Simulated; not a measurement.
# G0W0 on several functionals: LuBi2O4Cl (P4/mmm)

How much of the starting functional survives in the G0W0 gap of LuBi2O4Cl (P4/mmm)?

Calculated with an electronic-structure code; G0W0 on several functionals, plane waves, PAW.

In doubt: one-shot GW on d or f shells is unsure, so the values of those runs are not to be relied on.

## (1) The starting structure

The structure is tetragonal, space group P4/mmm (No. 123). The conventional cell has a = 3.823 Å, b = 3.823 Å, c = 8.856 Å, α = 90.00°, β = 90.00°, γ = 90.00°. Nearest to Lu lie 8 O at 2.34 Å. Nearest to Bi lie 4 O at 2.23 Å. Cl has 8 Bi at 3.33 Å nearest. Nearest to O lie 2 Bi at 2.23 Å and 2 Lu at 2.34 Å. Farther neighbours and most contacts between anions are not listed.

The cell and positions come from the Crystallography Open Database and are kept as given unless a step says otherwise. Spin-orbit coupling is left out unless a step names it.

## (2) G0W0 on r2SCAN

G0W0 replaces the xc potential by the self-energy, built once from these orbitals. Only a window of levels is corrected, while the sums run over the empty bands that the input names. This step takes hard PAW files.

This step: G0W0 on r2SCAN, plane waves, PAW.

The input, input.yaml:

```yaml
crystal:
  lattice:
    - [3.8232, 0.0, 0.0]
    - [0.0, 3.8232, 0.0]
    - [0.0, 0.0, 8.856]
  atoms:
    - { symbol: Lu, position: [0.0, 0.0, 0.0] }
    - { symbol: Bi, position: [0.5, 0.5, 0.7193] }
    - { symbol: Bi, position: [0.5, 0.5, 0.2807] }
    - { symbol: Cl, position: [0.0, 0.0, 0.5] }
    - { symbol: O, position: [0.5, 0.0, 0.848] }
    - { symbol: O, position: [0.0, 0.5, 0.848] }
    - { symbol: O, position: [0.5, 0.0, 0.152] }
    - { symbol: O, position: [0.0, 0.5, 0.152] }
kpoints:
  mp_grid: { grid: [6, 6, 2] }
hamiltonian:
  xc: r2scan
  pseudopotentials: { kind: paw, source: dft }
scf:
  occupations: { method: fixed }
gw:
  n_empty_bands: 769
  ecut_chi: 190.0
  qp_bands: [v2, c2]
  qp_kpoints: band_edges
  screening: { model: contour_deformation }
```

Command:

```
dft run input.yaml --threads 4 --pin off --max-ram 138240MiB --backend cuda --events-out ev --progress --plain --runs-dir out --devices 1 --max-vram 26GiB
```

Numbers of over 12 decimals in the logs are rounded to 6 here.

What it wrote:

```text
GPUs: using 1 of 1 available (devices: 1).
Engine: dft, x86_64-unknown-linux-gnu
Pseudopotentials: kind: paw
Pseudopotential: Lu, paw, valence charge 25, recommended cutoff 680 eV (normal), Lu.paw
Pseudopotential: Bi, paw, valence charge 23, recommended cutoff 500 eV (normal), Bi.paw
Pseudopotential: Cl, paw, valence charge 7, recommended cutoff 660 eV (normal), Cl.paw
Pseudopotential: O, paw, valence charge 6, recommended cutoff 1050 eV (meta_gga), O.paw
Functional definition: r2SCAN
  parameter k0 = 0.174
  parameter k1 = 0.065
  parameter a1 = 4.9479
  exchange = r2scan_x(k0 = k0, k1 = k1, a1 = a1)
  correlation = r2scan_c
device memory: the entry about to start is reckoned to put 6.3 GiB on a device that reports 55.8 GiB free (of which the cap on the GPU budget leaves the run 26.0 GiB)
GPU FFT provider: cuFFT
GPU libraries: cuBLAS 13.8.2, cuFFT 12.4.0, cuSOLVER 12.3.4
Crystal: 8 atoms, lattice volume = 129.447 Å³
Basis set: ecut = 1050 eV, 10035 PW (Γ), exchange–correlation on 192×192×432 points (64 copies of the dense FFT grid, shifted against one another)
Bands: 62, of which v1, the nominal top of the filled ones, is band 51 counted from 1 (50 counted from 0)
Symmetry: 16 space group operations
Space group: P4/mmm (ITA 123), of the structure as read, at distance tolerance 5.1e-5 Å
k-points: 20 of 72
Non-local potential: Lu, projectors of the file, l = 0: 3, l = 1: 3, l = 2: 2, l = 3: 3
Non-local potential: Bi, projectors of the file, l = 0: 3, l = 1: 3, l = 2: 3, l = 3: 2
Non-local potential: Cl, projectors of the file, l = 0: 2, l = 1: 2, l = 2: 2, l = 3: 1
Non-local potential: O, projectors of the file, l = 0: 2, l = 1: 2, l = 2: 1
PAW form: soft (Blöchl's): semilocal exchange-correlation on the pseudo side does not see the compensation charge
PAW frozen core: Lu, regenerated for the run's functional (the file was generated under x = pbe(κ = 0.804, μ = 0.219515), c = pbe(β = 0.066725))
PAW frozen core: Bi, regenerated for the run's functional (the file was generated under x = pbe(κ = 0.804, μ = 0.219515), c = pbe(β = 0.066725))
PAW frozen core: Cl, regenerated for the run's functional (the file was generated under x = pbe(κ = 0.804, μ = 0.219515), c = pbe(β = 0.066725))
PAW frozen core: O, regenerated for the run's functional (the file was generated under x = pbe(κ = 0.804, μ = 0.219515), c = pbe(β = 0.066725))
PAW one-centre angular grid: Lu, 974 points (default); XC on 224 Gauss nodes
PAW one-centre angular grid: Bi, 590 points (default); XC on 241 of its mesh's 495 points in the sphere
PAW one-centre angular grid: Cl, 302 points (default); XC on 160 Gauss nodes
PAW one-centre angular grid: O, 302 points (default); XC on 160 Gauss nodes
Initial density: superposition of atomic densities (chi_scale 0.1, normalization cell, long waves kept (reshape's long-wave potential 0.16 eV rms))
Initial wavefunctions: pseudopotential atomic-orbital guess
GPU buffer pool allocated for 248832 grid points (all kernels)
GPU transforms: local potential and band sums: pruned to the plane-wave sphere, on 45×45×96
Functional: x = r2scan, c = r2scan; τ floored in thin density (d = 2e-4 eV/Å³)
SCF iter   1: F=—  HF=-50298.898560 eV  |F-HF|=—  |Δ(HF+E_count)|=         —  Δρ=8.47e-2  dr2=1.97e1  dr2_τ=1.20e0  ethr=3.10e-3  ⟨swp⟩=5.0  Hψ=4478  notcnv=0  defer=161
preconditioner: auto → Resta (q_TF=auto, 2.622 Å⁻¹)  ε∞=3.8  [insulator: Δε(μ)=1.306 eV  Ē_g=17.144 eV  n_scr=38 (ndim 8)  ℏωp=28.8 eV  f_vac=0.000  ε∞_Penn≈3.8]
SCF iter   2: F=—  HF=-50294.640325 eV  |F-HF|=—  |Δ(HF+E_count)|=    4.26e0  Δρ=3.86e-2  dr2=2.26e0  dr2_τ=2.94e-1  ethr=3.10e-3  ⟨swp⟩=5.0  Hψ=2704  notcnv=0  defer=143
SCF iter   3: F=—  HF=-50294.159784 eV  |F-HF|=—  |Δ(HF+E_count)|=   4.81e-1  Δρ=2.23e-2  dr2=6.49e-1  dr2_τ=9.37e-2  ethr=2.22e-3  ⟨swp⟩=3.6  Hψ=2090  notcnv=0  defer=156
SCF iter   4: F=—  HF=-50294.042744 eV  |F-HF|=—  |Δ(HF+E_count)|=   1.17e-1  Δρ=8.18e-3  dr2=7.15e-2  dr2_τ=1.36e-2  ethr=6.36e-4  ⟨swp⟩=2.9  Hψ=2601  notcnv=0  defer=137
SCF iter   5: F=—  HF=-50294.040190 eV  |F-HF|=—  |Δ(HF+E_count)|=   2.55e-3  Δρ=2.64e-3  dr2=1.05e-2  dr2_τ=2.91e-3  ethr=7.01e-5  ⟨swp⟩=4.0  Hψ=2105  notcnv=0  defer=175
SCF iter   6: F=—  HF=-50294.040619 eV  |F-HF|=—  |Δ(HF+E_count)|=   4.29e-4  Δρ=9.13e-4  dr2=9.70e-4  dr2_τ=4.96e-4  ethr=1.02e-5  ⟨swp⟩=3.7  Hψ=1728  notcnv=0  defer=179
SCF iter   7: F=—  HF=-50294.040655 eV  |F-HF|=—  |Δ(HF+E_count)|=   3.55e-5  Δρ=4.21e-4  dr2=1.86e-4  dr2_τ=9.76e-5  ethr=9.51e-7  ⟨swp⟩=2.4  Hψ=1856  notcnv=0  defer=177
SCF iter   8: F=—  HF=-50294.040662 eV  |F-HF|=—  |Δ(HF+E_count)|=   6.85e-6  Δρ=8.46e-5  dr2=9.19e-6  dr2_τ=6.67e-7  ethr=1.83e-7  ⟨swp⟩=2.8  Hψ=1817  notcnv=0  defer=101
SCF iter   9: F=—  HF=-50294.040664 eV  |F-HF|=—  |Δ(HF+E_count)|=   2.06e-6  Δρ=1.87e-5  dr2=5.47e-7  dr2_τ=8.19e-8  ethr=9.01e-9  ⟨swp⟩=2.0  Hψ=1782  notcnv=0  defer=87
SCF iter  10: F=-50294.040664 eV  HF=-50294.040664 eV  |F-HF|=8.01e-9  |Δ(HF+E_count)|=   7.64e-8  Δρ=4.32e-6  dr2=2.86e-8  dr2_τ=8.99e-9  ethr=9.80e-11  ⟨swp⟩=17.0  Hψ=6870  notcnv=0
SCF 1 converged in 10 iterations: F = -50294.040664 eV  dr2 = 2.86e-8
  greatest PAW one-centre occupation: 1.000 electrons in one spin orbital (limit 2), on the Bi atom at site 2 (counted from 0), in its partial waves of l = 0
device memory: the entry about to start is reckoned to put 5.5 GiB (of the 6.3 GiB reckoned in all, the device holds 0.8 GiB already) on a device that reports 54.9 GiB free (of which the cap on the GPU budget leaves the run 25.2 GiB)
NSCF: frozen V_eff on 20 k-points, pencils in batches of 32, up to order 248
the band table was solved once the SCF had ended and its energy, with any forces and stress, was formed, with the checks that follow a solve (5430 applications of the Hamiltonian). They found nothing against the state; the energy, forces and stress were not computed again (output.eigenvalues in the input reference)
device memory: the entry about to start is reckoned to put 11.0 GiB on a device that reports 55.7 GiB free (of which the cap on the GPU budget leaves the run 26.0 GiB)
NSCF: frozen V_eff on 20 k-points
G₀W₀ screening: q 1/20
[... further progress lines ...]
SCF converged after 10 iterations
Free energy (F): -50294.040664 eV
Harris-Foulkes:  -50294.040664 eV  (|F-HF|=8.01e-9)
Internal energy: -50294.040664 eV  (E = F + TS)
E sigma→0 (E₀):  -50294.040664 eV
Fermi energy:    10.555948 eV
--- Per-component energies (eV) ---
  E_band       = -1695.013991
  E_kinetic    = 2864.405674
  E_local      = -23815.343175  (includes V_loc(G=0)·N_el)
  E_nonlocal   = 5378.778991
  E_hartree    = 8591.331733
  E_xc         = -2153.480925
  E_vxc        = -1544.491288  (∫ρ·V_xc dr)
  E_paw        = -29427.127595  (= ΣΔE_a)
  E_vpaw       = -1859.099900  (= ΣTr[D̂ρ^β])
  E_aug_tail   = -0.000022  (compensation charges beyond the density's cutoff)
  E_vtau       = 98.061867  (kinetic-family band-sum trace: ∫τ·v_τ [+ j·A + Jᵃ·Aᵃ] dr)
  E_ewald      = -11732.842606
  E_core_change = 0.237262  (= ΣΔE_core)
  E_smearing   = -0.000000  (= −TS)
  E_closure    = 0.000000  (closes the sum)
  Σ components = -50294.040664   (vs F -50294.040664, Δ=0.00e0)
--- Band table (eV; the first three rows and the last of 20) ---
  k-point 0: bands = [... 47 lower, 9.7663, 9.7663, 9.7776, 10.2536, 12.2803, 14.9998, 16.4985, 16.4985, ... 7 higher]
  k-point 1: bands = [... 47 lower, 9.7673, 9.7673, 9.7708, 9.8457, 12.8582, 14.3162, 16.5392, 16.5392, ... 7 higher]
  k-point 2: bands = [... 47 lower, 9.4847, 9.5847, 9.6482, 10.2971, 13.2436, 15.1033, 15.8505, 16.7125, ... 7 higher]
  k-point 19: bands = [... 47 lower, 9.5152, 9.6092, 9.7654, 10.5559, 14.5734, 14.5734, 16.1209, 16.1209, ... 7 higher]
--- G₀W₀: contour deformation, 7 samples at zero and on the imaginary axis and 2 off it, 72 q-points, 769 empty bands' worth ---
  eigenvalues of the whole cell's RPA ε∞ on this k-mesh (on a slab, of 1 + 4πα/V) = 4.5528, 4.9219, 4.9219; static W/v taken at q = 0 is 0.209887
  gw.qp_kpoints: band_edges: 18 of 20 stored k-points solved, in 2 passes; an edge of the gap read off the rows below is read off those points alone
    valence top: of the k-points left out ik 13 came nearest to being solved in a further pass, in band 51 (counted from 1, as in the quasiparticle table): it holds the edge there only if its correction is more favourable than any solved in that band by at least 0.498 eV; those differ by 0.385 eV
    conduction bottom: of the k-points left out ik 12 came nearest to being solved in a further pass, in band 52 (counted from 1, as in the quasiparticle table): it holds the edge there only if its correction is more favourable than any solved in that band by at least 2.204 eV; those differ by 0.298 eV
    ik  band        ε_KS         Σx   Σc(E_QP)       V_xc       Z   E_QP_lin       E_QP  E_QP is
     0    50      9.7776   -35.2817     5.3837   -29.1083  0.7511     8.9786     8.9879  root
     0    51     10.2536   -27.7481     3.5983   -23.5788  0.7656     9.6785     9.6827  root
     0    52     12.2803    -9.6424    -3.4325   -13.2416  0.8330    12.4473    12.4470  root
     0    53     14.9998   -10.6341    -3.9858   -14.9510  0.8176    15.3322    15.3310  root
     1    50      9.7708   -35.2976     5.3866   -29.1169  0.7512     8.9674     8.9768  root
     1    51      9.8457   -28.8815     4.1256   -24.0420  0.7620     9.1245     9.1316  root
     1    52     12.8582   -10.7038    -3.5037   -14.4574  0.8270    13.1085    13.1080  root
     1    53     14.3162   -10.3986    -3.6752   -14.3437  0.8216    14.5868    14.5861  root
     2    50      9.6482   -35.8815     5.4792   -29.5549  0.7518     8.7900     8.8009  root
     2    51     10.2971   -26.5157     3.3412   -22.6381  0.7679     9.7572     9.7607  root
     2    52     13.2436   -10.8640    -3.4051   -14.5438  0.8211    13.5190    13.5184  root
     2    53     15.1033   -10.4745    -3.9934   -14.8502  0.8175    15.4873    15.4856  root
     3    50      9.7014   -35.3375     5.4118   -29.1058  0.7513     8.8713     8.8815  root
     3    51     10.0184   -26.8349     3.6194   -22.5619  0.7656     9.3592     9.3649  root
     3    52     13.7579   -11.5906    -3.5313   -15.4684  0.8159    14.1054    14.1044  root
     3    53     14.3410    -9.8679    -3.7567   -13.9286  0.8242    14.6459    14.6450  root
     4    50      9.7251   -25.3036     3.0560   -21.5168  0.7735     8.9873     8.9944  root
     4    51     10.1684   -25.3410     3.2553   -21.5774  0.7674     9.6569     9.6601  root
     4    52     14.4551    -9.9115    -3.6933   -13.9156  0.8203    14.7668    14.7660  root
     4    53     14.9607   -11.6672    -3.7978   -15.9171  0.8031    15.4151    15.4127  root
     5    50      9.5093   -29.0527     3.7896   -24.4831  0.7688     8.7209     8.7293  root
     5    51     10.2434   -24.0705     2.8630   -20.6278  0.7729     9.6596     9.6637  root
     5    52     14.9723   -10.3198    -3.9134   -14.6398  0.8167    15.3807    15.3790  root
     5    53     15.0543   -11.2589    -3.6092   -15.2668  0.8071    15.4546    15.4530  root
[...]
18    50      9.7655   -26.0475     3.7728   -21.9628  0.7513     9.4522     9.4535  root
    18    51     10.5559   -34.6412     5.4491   -28.4458  0.7554     9.8019     9.8096  root
    18    52     14.8133   -10.8128    -3.5803   -14.8580  0.8114    15.2802    15.2781  root
    18    53     14.8133   -10.8128    -3.5803   -14.8580  0.8114    15.2802    15.2781  root
    19    50      9.7654   -26.0475     3.7732   -21.9624  0.7513     9.4522     9.4535  root
    19    51     10.5559   -34.6422     5.4501   -28.4457  0.7554     9.8016     9.8093  root
    19    52     14.5734   -10.2743    -3.5703   -14.2450  0.8159    14.9752    14.9738  root
    19    53     14.5734   -10.2743    -3.5703   -14.2450  0.8159    14.9752    14.9738  root
```

Wall time 3.4 min (1 × NVIDIA H100 80GB HBM3 (shared by 3 runs) with 4 threads of AMD EPYC 7R13 (Zen 3), shared host); peak memory 7.1 GiB; 6.5 min of CPU time.

Numbers from this step:

```
bands summed                                 : 820
RPA ε∞ on this mesh (eigenvalues)            : 4.553, 4.922, 4.922
plane waves in the screening matrix          : 767
q-points in the mesh                         : 72
G0W0 gap on the mesh                         : 2.637 eV
k of the valence top                         : -0.5, -0.5, 0
k of the conduction bottom                   : 0, 0, 0
starting gap on the mesh                     : 1.724 eV
Z at the valence top                         : 0.7554
Z at the conduction bottom                   : 0.8330
least direct G0W0 gap on the computed points : 2.764 eV
```

The gap on the mesh goes from 1.72 eV to 2.64 eV, a correction of +0.91 eV. Between the two edge states, bare exchange in place of the xc potential would open the gap by 9.79 eV, and correlation takes back 8.88 eV.

[end of part 1 of 2]

[Paths, hosts, dates, memory and timing lines, banners, echoed tables and standing remarks are left out of the program output.]

[Logs are printed without paths, hosts, clocks, repeated set-up lines and the standing remarks that a program may print on its own settings, such as how far it seeks lower states.]

[Runs of the session that timed out or met a known fault of the program may be left out.]

[Cells called generated may have been cut or substituted from an entry of the Crystallography Open Database or the Materials Project.]

[Hosts, paths, dates, database ids (printed as entryN), source tags and the programs' standing remarks are cut or masked in the printed files.]
